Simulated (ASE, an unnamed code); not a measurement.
**Convergence of a linear-scaling basis for h-BN/fluorographene heterobilayer (74 atoms)**

Aim: test how closely localised support functions follow the reference on h-BN/fluorographene heterobilayer (74 atoms), and at what cost. A setting counts as converged where the r.m.s. difference of forces stays under 1 % of the r.m.s. force.

Method: Kohn-Sham DFT, PBE+D4, PAW (set soft_2), plane waves, in the unnamed code.

### Step 1. The starting structure

The cell holds 74 atoms: 13 B, 13 N, 24 C and 24 F. Its edges and angles: a = 9.018 Å, b = 9.017 Å, c = 22.340 Å, α = 90.0°, β = 90.0°, γ = 120.0°. It derives from BN and CF. 13 cells of h-BN (a = 2.504 Å, strained -0.12 %) and 12 cells of fluorographene (a = 2.6 Å, +0.12 %) on one hexagonal cell, twist 16.10 deg; facing planes 3.1 Å apart; 16 Å of vacuum; displaced by a Gaussian of 0.01 Å. Regions: layer 1, 26 atoms (13 B and 13 N); layer 2, 48 atoms (24 C and 24 F). Vacuum lies along c.

Coordinates:

```xyz
74
Lattice="9.0175 0.0000 0.0000 -4.5088 7.8094 0.0000 0.0000 0.0000 22.3400" Properties=species:S:1:pos:R:3
B    -1.7205    7.0084    7.9897
N    -1.3852    5.6219    8.0075
B    -0.0001    5.2044    7.9950
N     0.3507    3.8013    8.0024
B     0.7037    7.5992    8.0145
N     1.0468    6.1841    7.9966
B     1.0376    1.0073    8.0044
N    -3.1238    7.4100    7.9850
B     1.7310    3.4104    8.0029
N     2.0741    1.9940    7.9988
B     2.4449    5.7988    8.0002
N     2.7746    4.4121    7.9814
B     7.6267    0.4141    7.9787
N     3.4687    6.8038    7.9995
B     3.4724    1.6069    7.9968
N     3.8133    0.1997    7.9946
B     4.1719    4.0072    8.0096
N     4.5156    2.6051    8.0044
B     4.8512    6.4002    7.9979
N     5.2079    5.0043    7.9801
B     5.9002    2.2143    7.9924
N     6.2227    0.8130    7.9841
B    -2.4393    4.6084    8.0102
N     6.9454    3.2082    7.9966
B    -0.7070    2.7946    8.0031
N    -0.3340    1.3866    7.9888
C     3.7407    5.6459   12.9724
C     4.4801    4.3381   12.4751
F     3.7410    5.6252   14.3521
F     4.4948    4.3288   11.0923
C     8.2461    0.4020   12.9626
C     4.4862    6.9349   12.4666
F     8.2512    0.4208   14.3494
F     4.4801    6.9445   11.0963
C     5.9915    1.7263   12.9782
C     6.7485    0.4379   12.4588
F     6.0014    1.7311   14.3349
F     6.7323    0.4231   11.0981
C     6.0057    4.3155   12.9746
C     6.7488    3.0289   12.4780
F     5.9826    4.3240   14.3425
F     6.7260    3.0275   11.1037
C    -3.0412    6.9408   12.9742
C    -2.2718    5.6213   12.4688
F    -3.0359    6.9354   14.3626
F    -2.2766    5.6252   11.0887
C    -0.7698    3.0375   12.9619
C    -0.0179    1.7288   12.4718
F    -0.7668    3.0420   14.3510
F    -0.0096    1.7338   11.0932
C    -0.7655    5.6432   12.9690
C    -0.0275    4.3198   12.4733
F    -0.7734    5.6264   14.3090
F    -0.0281    4.3369   11.0949
C     3.7294    0.4085   12.9655
C    -0.0252    6.9218   12.4941
F     3.7392    0.4362   14.3367
F    -0.0220    6.9226   11.1005
C     1.4757    1.7235   12.9574
C     2.2263    0.4000   12.4516
F     1.4767    1.7320   14.3338
F     2.2320    0.4074   11.0916
C     1.4711    4.3306   12.9637
C     2.2406    3.0257   12.4867
F     1.4897    4.3162   14.3561
F     2.2238    3.0267   11.1188
C     1.4792    6.9411   12.9608
C     2.2444    5.6293   12.4780
F     1.4710    6.9253   14.3374
F     2.2318    5.6363   11.0987
C     3.7316    3.0043   12.9766
C     4.5017    1.7160   12.4626
F     3.7253    3.0329   14.3445
F     4.4907    1.7228   11.1030
```

What the set-up can't give: Beside vacuum, support functions can miss their usual error bounds without a warning.

### Step 2. Plane-wave single point

The first run fixes the reference, at a cutoff of 420 eV.

input.yaml reads:

```yaml
crystal:
  lattice:
    - [9.0175, 0.0, 0.0]
    - [-4.50875, 7.80938, 0.0]
    - [0.0, 0.0, 22.34]
  atoms:
    - { symbol: B, position: [0.25792, 0.89743, 0.35764] }
    - { symbol: "N", position: [0.20633, 0.71989, 0.35844] }
    - { symbol: B, position: [0.3332, 0.66643, 0.35788] }
    - { symbol: "N", position: [0.28227, 0.48676, 0.35821] }
    [... 64 atom lines left out ...]
    - { symbol: F, position: [0.60652, 0.88679, 0.64178] }
    - { symbol: F, position: [0.60836, 0.72173, 0.49681] }
    - { symbol: C, position: [0.60617, 0.38471, 0.58087] }
    - { symbol: C, position: [0.60909, 0.21974, 0.55786] }
    - { symbol: F, position: [0.6073, 0.38836, 0.6421] }
    - { symbol: F, position: [0.6083, 0.22061, 0.497] }
kpoints:
  mp_grid: { grid: [2, 2, 1] }
hamiltonian:
  xc: pbe
  dispersion: d4
scf:
  occupations: { method: fermi_dirac, width: 0.05 }
output:
  forces: true
  populations: true
  dos:
    method: { smearing: { sigma: 0.1 } }
    de: 0.1
    projected:
      site_lists:
        B: [B]
        C: [C]
        F: [F]
        "N": ["N"]
        layer_1: [0, 1, 2, 3, 4, 5, 6, 7, 8, 9, 10, 11, 12, 13, 14, 15, 16, 17, 18, 19, 20, 21, 22, 23, 24, 25]
        layer_2: [26, 27, 28, 29, 30, 31, 32, 33, 34, 35, 36, 37, 38, 39, 40, 41, 42, 43, 44, 45, 46, 47, 48, 49, 50, 51, 52, 53, 54, 55, 56, 57, 58, 59, 60, 61, 62, 63, 64, 65, 66, 67, 68, 69, 70, 71, 72, 73]
  eigenvalues: true
  write_density: true
  write_potential: true
  volumetric_format: npy
```

On the command line:

```console
> dft run input.yaml --threads 4 --pin off --max-ram 8192MiB --backend cpu --events-out ev --progress --plain --runs-dir out
```

Numbers of over 12 decimals in the logs are rounded to 6 here.

The log of the run:

```text
Engine: dft, x86_64-unknown-linux-gnu
Pseudopotentials: kind: paw
Pseudopotential: B, paw, valence charge 3, recommended cutoff 420 eV (normal), B.paw
Pseudopotential: N, paw, valence charge 5, recommended cutoff 420 eV (normal), N.paw
Pseudopotential: C, paw, valence charge 4, recommended cutoff 420 eV (normal), C.paw
Pseudopotential: F, paw, valence charge 7, recommended cutoff 420 eV (normal), F.paw
[... 5 lines on functional and potentials left out ...]
Crystal: 74 atoms, lattice volume = 1573.207 Å³
Basis set: ecut = 420 eV, 30675 PW (Γ), exchange–correlation on 128×128×300 points (8 copies of the dense FFT grid, shifted against one another)
Bands: 258, of which v1, the nominal top of the filled ones, is band 184 counted from 1 (183 counted from 0)
Symmetry: 1 space group operations
Space group: P1 (ITA 1), of the structure as read, at distance tolerance 1.2e-4 Å
k-points: 4
[... 9 lines on functional and potentials left out ...]
Initial density: superposition of atomic densities (neutral atoms: chi_scale 0, normalization atom), corrected by the library's trained network
Initial wavefunctions: pseudopotential atomic-orbital guess
Functional: x = pbe(κ = 0.804, μ = 0.219515), c = pbe(β = 0.066725)
SCF iter   1: F=—  HF=-32454.583149 eV  |F-HF|=—  |Δ(HF+E_count)|=         —  Δρ=4.91e-3  dr2=4.60e-1  ethr=1.77e-3  ⟨swp⟩=8.0  Hψ=4830  notcnv=0  defer=230
preconditioner: auto → Resta (q_TF=auto, 2.142 Å⁻¹)  ε∞=2.1  [insulator: Δε(μ)=2.489 eV  Ē_g=17.083 eV  σ=0.050 eV  W_gap=1.00  n_scr=248 (ndim 8)  ℏωp=18.0 eV  f_vac=0.584  D(μ)=0.00/eV (n_scr^D=0)  ε∞_Penn≈2.1  vacuum switching on, ρ_ref=2.1e-2 e/Å³]
SCF iter   2: F=—  HF=-32454.465181 eV  |F-HF|=—  |Δ(HF+E_count)|=   1.18e-1  Δρ=2.54e-3  dr2=1.10e-1  ethr=1.25e-4  ⟨swp⟩=2.0  Hψ=1472  notcnv=0  defer=274
SCF iter   3: F=—  HF=-32454.433607 eV  |F-HF|=—  |Δ(HF+E_count)|=   3.16e-2  Δρ=1.28e-3  dr2=3.32e-2  ethr=3.00e-5  ⟨swp⟩=2.0  Hψ=1289  notcnv=0  defer=274
SCF iter   4: F=—  HF=-32454.424465 eV  |F-HF|=—  |Δ(HF+E_count)|=   9.14e-3  Δρ=3.48e-4  dr2=1.65e-3  ethr=9.01e-6  ⟨swp⟩=2.0  Hψ=1700  notcnv=0  defer=274
SCF iter   5: F=—  HF=-32454.424367 eV  |F-HF|=—  |Δ(HF+E_count)|=   9.87e-5  Δρ=1.40e-4  dr2=2.03e-4  ethr=4.48e-7  ⟨swp⟩=2.0  Hψ=1461  notcnv=0  defer=274
SCF iter   6: F=—  HF=-32454.424452 eV  |F-HF|=—  |Δ(HF+E_count)|=   8.52e-5  Δρ=4.77e-5  dr2=2.15e-5  ethr=5.52e-8  ⟨swp⟩=2.0  Hψ=1492  notcnv=0  defer=274
SCF iter   7: F=—  HF=-32454.424023 eV  |F-HF|=—  |Δ(HF+E_count)|=   4.29e-4  Δρ=1.37e-5  dr2=1.59e-6  ethr=5.85e-9  ⟨swp⟩=3.0  Hψ=1524  notcnv=0  defer=274
SCF iter   8: F=—  HF=-32454.424026 eV  |F-HF|=—  |Δ(HF+E_count)|=   2.68e-6  Δρ=5.91e-6  dr2=2.62e-7  ethr=4.33e-10  ⟨swp⟩=3.0  Hψ=1583  notcnv=0  defer=274
SCF iter   9: F=-32454.424026 eV  HF=-32454.424026 eV  |F-HF|=3.26e-8  |Δ(HF+E_count)|=   4.48e-7  Δρ=1.49e-6  dr2=1.98e-8  ethr=2.72e-11  ⟨swp⟩=26.5  Hψ=10187  notcnv=0
SCF 1 converged in 9 iterations: F = -32454.424026 eV  dr2 = 1.98e-8
  greatest PAW one-centre occupation: 0.934 electrons in one spin orbital (limit 2), on the F atom at site 33 (counted from 0), in its partial waves of l = 0
WARN: The output density's exchange-correlation potential varies sharply where the density is thin. Do not read a vacuum level from v_tot or v_xc, or from such a field of the output density. On a cell that repeats whose density bears no net charge and no dipole along the vacuum's axis use v_es (v_loc + v_h of the components); [...]
SCF converged after 9 iterations
the last check of whether an eigenvalue changes by more than its tolerance under the output density was not made (no_room)
Free energy (F): -32454.424026 eV
Harris-Foulkes:  -32454.424026 eV  (|F-HF|=3.26e-8)
Internal energy: -32454.424026 eV  (E = F + TS)
E sigma→0 (E₀):  -32454.424026 eV
Entropy (-TS):   -0.000000 eV (-0.000 meV/atom)
Fermi energy:    -0.463916 eV
--- Per-component energies (eV) ---
  E_band       = -4163.335083
  E_kinetic    = 9477.460079
  E_local      = -276645.240235  (includes V_loc(G=0)·N_el)
  E_nonlocal   = 3145.074599
  E_hartree    = 133617.298725
  E_xc         = -4246.161224
  E_vxc        = -5345.090212  (∫ρ·V_xc dr)
  E_paw        = -9872.733399  (= ΣΔE_a)
  E_vpaw       = -2030.190835  (= ΣTr[D̂ρ^β])
  E_aug_tail   = 0.050800  (compensation charges beyond the density's cutoff)
  E_ewald      = 112077.435216
  E_disp       = -7.608587  (pairwise vdW)
  E_smearing   = -0.000000  (= −TS)
  E_closure    = -0.000000  (closes the sum)
  Σ components = -32454.424026   (vs F -32454.424026, Δ=0.00e0)
--- Forces (eV/Å), atoms counted from 1 ---
  atom   1  B     -0.84710304     0.39051818     0.06684189
  atom   2  N     -0.12921122    -0.98170524    -0.03458533
  atom   3  B     -0.07737682    -0.18301552     0.10632028
  atom   4  N     -0.62363890    -0.14870250     0.01917521
  atom   5  B     -0.57126749    -0.09684483    -0.32632679
  atom   6  N      0.19381197     0.92636130     0.10395910
  atom   7  B      0.45489998    -0.76284216    -0.20043683
  atom   8  N      0.17359935    -0.22049666     0.11733641
  atom   9  B      0.21490017    -0.40119769    -0.13053390
  atom  10  N      0.52041470     0.77224458     0.08991511
  atom  11  B     -0.65153818     0.29184858    -0.12941182
  atom  12  N      0.53635420    -0.70451610     0.23113819
  atom  13  B     -0.15210765    -0.73083147     0.15421783
  atom  14  N     -0.08780513     0.52294305    -0.00629903
[...]
atom  73  F      0.12247323    -0.19927777    -0.00765815
  atom  74  F      0.05621581     0.03894523    -0.20624015
  max |Σ_I F_I| component: 7.82e-5 eV/Å
--- Band table (eV) ---
  k-point 0: bands = ["-28.5035", "-28.1395", "-28.0157", "-27.9415", [... 242 levels ...], "7.5366", "7.6120", "7.6133", "7.6246", "7.6474", "7.6554", "7.6639", "7.6821", "7.9478", "7.9999", "8.5366", "8.5404"]
[...]
--- Löwdin populations: 74 sites ---
  site symbol       q [e]
     0      B      2.5912
     1      N      5.3484
     2      B      2.5878
[...]
73      F      7.2039
  spilling = 0.007314 (of n_electrons = 368.000000)
```

Elapsed: 31 s, on 4 threads of Intel Xeon 6975P-C (Granite Rapids), shared host; peak memory 6.7 GiB.

The program notes that the exchange-correlation potential is rough where the density is thin.

Numbers from this run:

- free energy: -32454.4240 eV
- free energy per atom: -438.5733 eV/atom
- SCF cycles: 9
- r.m.s. force component: 0.391 eV/Å
- longest force: 1.379 eV/Å
- Fermi energy: -0.4639 eV
- gap (highest filled to lowest empty level): 1.569 eV
- potential in mid-vacuum, over the Fermi level: 5.298 eV
- potential 4.5 Å over the upper face: 5.278 eV
- potential 4.5 Å under the lower face: 5.317 eV
- spilling of the projection: 0.007314

The r.m.s. force component of 0.39 eV/Å sets the scale for the differences below.

### Step 3. Support functions low

With localised support functions most steps grow linearly with size, though the diagonalisation grows faster unless the density matrix is cut; this run measures error and cost at this size. The level low gives here a grid of 54×54×144 points and a radius of 3.49 Å.

This step: Kohn-Sham DFT, PBE+D4, PAW (set soft_2), localised support functions (low) (unnamed code).

input.yaml, the sections that differ from step 2:

```yaml
scf:
  occupations: { method: fermi_dirac, width: 0.05 }
  eigensolver: { kind: { support_functions: { accuracy: low } } }
  mixing: { beta: 0.2 }
  max_iter: 150
output:
  forces: true
  eigenvalues: true
# crystal, kpoints, hamiltonian: as in step 2
```

The log of the run:

```text
Warning: scf.eigensolver.kind.support_functions: disabling space-group detection — the functions' gradient is summed over unrotated k-points, so no spatial operation reduces the k-mesh or symmetrises the density; time reversal is kept, so that k and −k are solved as one point where they differ and the mesh holds both, and exact exchange and, on two spinor components, a DFT+U term hold to it where the run has them: [...]
settings of this run that can trade accuracy for cost: scf.eigensolver.kind.support_functions; scf.eigensolver.kind.support_functions.accuracy: low [...]
[...]
Crystal: 74 atoms, lattice volume = 1573.207 Å³
Basis set: ecut = 420 eV, 30675 PW (Γ), exchange–correlation on 144×144×360 points (8 copies of the dense FFT grid, shifted against one another)
Bands: 221, of which v1, the nominal top of the filled ones, is band 184 counted from 1 (183 counted from 0)
Symmetry: 1 space group operations
k-points: 4
[...]
Eigensolver: Support functions (low, 54×54×144 points, laid for a spacing of at most 0.181454 Å, radius 3.490448 Å, 48 sites without an atom, 3 species' potentials softened for the grid, 4 wholly corrected for its errors in the mean over positions, 4 with the egg-box correction, energy correction by stochastic trace)
[...]
SCF iter   1: F=—  HF=-32458.128055 eV  |F-HF|=—  |Δ(HF+E_count)|=         —  Δρ=8.27e-2  dr2=7.00e1  ethr=1.00e-1
[...]
SCF iter  14: F=—  HF=-32454.853527 eV  |F-HF|=—  |Δ(HF+E_count)|=   7.32e-4  Δρ=5.93e-5  dr2=4.74e-5  ethr=3.93e-8  κ⁻¹=1.3e-5(r=7)
SCF iter  15: F=-32454.854075 eV  HF=-32454.854075 eV  |F-HF|=5.40e-7  |Δ(HF+E_count)|=   5.49e-4  Δρ=3.30e-5  dr2=1.32e-5  ethr=1.29e-8
SCF 1 converged in 15 iterations: F = -32454.861431 eV  dr2 = 1.32e-5
[...]
SCF converged after 15 iterations
Stability not checked: this state was not tested for a lower state beside it, because the mixer in use, unlike msr1, does not test its closes by its own steps (another_mixer; see scf.mixing.algorithm and scf.lower_state_search)
Free energy (F): -32454.861431 eV
[...]
Internal energy: -32454.861431 eV  (E = F + TS)
E sigma→0 (E₀):  -32454.861431 eV
Entropy (-TS):   -0.000000 eV (-0.000 meV/atom)
Fermi energy:    -0.461819 eV
[...]
Σ components = -32454.861431   (vs F -32454.861431, Δ=0.00e0)
--- Forces (eV/Å), atoms counted from 1 ---
  atom   1  B     -0.84625885     0.39042982     0.06752630
  atom   2  N     -0.12894237    -0.98160278    -0.03395454
  atom   3  B     -0.07708253    -0.18284187     0.10665987
  atom   4  N     -0.62335160    -0.14874013     0.01950093
[...]
atom  74  F      0.05615177     0.03889791    -0.20265495
  max |Σ_I F_I| component: 1.41e-2 eV/Å
--- Band table (eV) ---
[...]
```

Elapsed: 2.3 min, on 4 threads; peak memory 4.5 GiB.

The program notes that the band table was not solved further than the SCF left it and it switched symmetry off.

Keys that differ from the reference: support_functions.accuracy = "low", scf.max_iter = 150 and scf.mixing.beta = 0.2.

Forces differ from the reference by 2.8 meV/Å r.m.s., 0.71 % of their size, within a tolerance of 1 %; the energy by -5.9 meV/atom. It took 2.3 min and 15 cycles; the reference's time can't be set against it, since the two runs asked for unlike analyses.

### Step 4. Support functions medium

The level medium is asked for. Here it resolves to the same grid and radius as in the run with support functions low, so the basis is not new. Besides, the program derives a nominal cutoff of 631 eV for this run, against the reference's 420.

This step: Kohn-Sham DFT, PBE+D4, PAW (set soft_2), localised support functions (medium) (unnamed code).

input.yaml, the sections that differ from step 3:

```yaml
scf:
  occupations: { method: fermi_dirac, width: 0.05 }
  eigensolver: { kind: { support_functions: { accuracy: medium } } }
  mixing: { beta: 0.2 }
  max_iter: 150
# crystal, kpoints, hamiltonian, output: as in step 3
```

The log of the run:

```text
[...]
Warning: basis.ecutwfc = 631 eV, auto-derived: no grid that the accuracy of the support functions lays serves the files at the lower one that their records recommend; a deck with other species or settings can derive another value
[...]
Crystal: 74 atoms, lattice volume = 1573.207 Å³
Basis set: ecut = 631 eV, 56635 PW (Γ), exchange–correlation on 150×150×384 points (8 copies of the dense FFT grid, shifted against one another)
Bands: 221, of which v1, the nominal top of the filled ones, is band 184 counted from 1 (183 counted from 0)
Symmetry: 1 space group operations
k-points: 4
[...]
Eigensolver: Support functions (medium, 54×54×144 points, laid for a spacing of at most 0.179762 Å, radius 3.490448 Å, 48 sites without an atom, 3 species' potentials softened for the grid, 4 wholly corrected for its errors in the mean over positions, 4 with the egg-box correction, energy correction by stochastic trace)
[...]
SCF iter   1: F=—  HF=-32458.132389 eV  |F-HF|=—  |Δ(HF+E_count)|=         —  Δρ=8.27e-2  dr2=7.00e1  ethr=1.00e-1
[...]
SCF iter  16: F=—  HF=-32454.854988 eV  |F-HF|=—  |Δ(HF+E_count)|=   4.34e-4  Δρ=1.81e-5  dr2=4.08e-6  ethr=3.45e-9  κ⁻¹=1.3e-5(r=7)
SCF iter  17: F=-32454.854988 eV  HF=-32454.854989 eV  |F-HF|=5.58e-7  |Δ(HF+E_count)|=   5.69e-7  Δρ=1.02e-5  dr2=1.39e-6  ethr=1.11e-9
SCF 1 converged in 17 iterations: F = -32454.861616 eV  dr2 = 1.39e-6
[...]
SCF converged after 17 iterations
[...]
Free energy (F): -32454.861616 eV
[...]
Internal energy: -32454.861616 eV  (E = F + TS)
E sigma→0 (E₀):  -32454.861616 eV
Entropy (-TS):   -0.000000 eV (-0.000 meV/atom)
Fermi energy:    -0.462548 eV
[...]
Σ components = -32454.861616   (vs F -32454.861616, Δ=0.00e0)
--- Forces (eV/Å), atoms counted from 1 ---
  atom   1  B     -0.84668902     0.39030687     0.06694921
  atom   2  N     -0.12920647    -0.98190418    -0.03418490
  atom   3  B     -0.07729833    -0.18283809     0.10621721
  atom   4  N     -0.62352056    -0.14909561     0.01936226
[...]
atom  74  F      0.05617210     0.03888908    -0.20160297
  max |Σ_I F_I| component: 3.80e-3 eV/Å
--- Band table (eV) ---
[...]
```

The job ended after 3 min (4 threads; peak memory 4.8 GiB; 11 min of CPU time).

Keys that differ from the reference: support_functions.accuracy = "medium", scf.max_iter = 150 and scf.mixing.beta = 0.2.

Forces differ from the reference by 3.0 meV/Å r.m.s., 0.77 % of their size, within a tolerance of 1 %; the energy by -5.9 meV/atom. It took 3 min and 17 cycles; the reference's time can't be set against it, since the two runs asked for unlike analyses.

(Continued in part 2 of 2.)

[Logs are printed without paths, hosts, clocks, repeated set-up lines and the standing remarks that a program may print on its own settings, such as how far it seeks lower states.]

[Hosts, paths, dates, database ids (printed as entryN), source tags and the programs' standing remarks are cut or masked in the printed files.]
